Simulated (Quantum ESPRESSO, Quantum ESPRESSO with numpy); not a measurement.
## MgI2 (invented, fluorite type): Seebeck coefficient, 300 K against p-type doping, fitted and tested on a withheld row

System: MgI2 (invented, fluorite type), 1 Mg and 2 I in the cell, space group Fm-3m. Cell as run: a = 5.323, b = 5.323, c = 5.323 Å, angles 60.0, 60.0, 60.0°, 3 atoms. From the study “Band extrema and thermoelectric coefficients of MgI2 (invented, fluorite type)”.

Method: DFT PBE, scalar-relativistic, plane waves, GBRV ultrasoft pseudopotentials (Quantum ESPRESSO 7.5). Settings shared by all rows: cutoff 45 Ry. Semilocal functionals usually give gaps that are too small, and light masses that are too light along with them. Spin–orbit coupling is left out, which can shift and split bands of the heavier elements. The structure was built on a prototype and is not known to exist; its stability against other structures was not tested.

Mean of the diagonal.

The table, with one value held back:

| p-type doping (cm⁻³) | Seebeck coefficient, 300 K (μV/K) |
| --- | --- |
| 1.000e17 | 800.8 |
| 1.000e18 | 602.5 |
| 3.000e18 | ? |
| 1.000e19 | 404.8 |
| 3.000e19 | 311.6 |
| 1.000e20 | 212.8 |
| 3.000e20 | 131.9 |
| 1.000e21 | 66.7 |

Fit the rows given and predict the Seebeck coefficient, 300 K at p-type doping = 3.000e18 cm⁻³.

**Law.** For a non-degenerate semiconductor the Seebeck coefficient moves by (k/e) ln 10 = 198 μV/K for each decade of carriers, a straight line in log10 n. Only rows with |S| over 200 μV/K (a picked bound, near the onset of degeneracy) and past any maximum of |S| are used. In symbols, S = c0 + c1 log10 n, with Seebeck coefficient, 300 K in μV/K.

**Fit.** Least squares on 5 rows: the means are 18.6954 for log10 n and 466.5 for the value; the sums about the means are Sxx = 5.76362 and Sxy = -1132.19. So c1 = Sxy/Sxx = -196.437 and c0 = 466.5 − c1 × 18.6954 = 4138.96.

| p-type doping (cm⁻³) | log10 n | computed | fit | computed − fit |
| --- | --- | --- | --- | --- |
| 1.000e17 | 17 | 800.8 | 799.53 | 1.27 |
| 1.000e18 | 18 | 602.5 | 603.09 | -0.59 |
| 1.000e19 | 19 | 404.8 | 406.66 | -1.86 |
| 3.000e19 | 19.477 | 311.6 | 312.96 | -1.36 |
| 1.000e20 | 20 | 212.8 | 210.22 | 2.58 |

The slope is -196 μV/K a decade, 99 % of the non-degenerate 198.

**Prediction.** At p-type doping = 3.000e18 cm⁻³, log10 n = 18.477, so the law predicts 509.39 μV/K. The computed value is 508.0 μV/K, 1.39 below the prediction (0.3 % of it). The row lies between fitted rows, so this is an interpolation. The miss is about equal to the rms residual of the fit, 1.67.

Wall times in the study that this comes from, which may hold more runs than are used here (Quantum ESPRESSO's pw.x, PBE, MgI2, 3 atoms, cutoff 45 Ry), all on 4 MPI ranks of Arm Neoverse V1, shared host:

| run | k-mesh | dense mesh | runs | wall time |
| --- | --- | --- | --- | --- |
| SCF | 4×4×4 | – | 1 | 4.8 s |
| cell relaxation | 8×8×8 | – | 1 | 84 s |
| SCF | 8×8×8 | – | 1 | 16 s |
| states at fixed density | 14×14×14 | 14×14×14 | 1 | 35 s |
| bands at fixed density | – | – | 2 | 19 to 60 s each |

Each time is that of one step. Some steps read the files of earlier runs, which need not all be listed here.

[Hosts, paths, dates, database ids (printed as entryN), source tags and the programs' standing remarks are cut or masked in the printed files.]
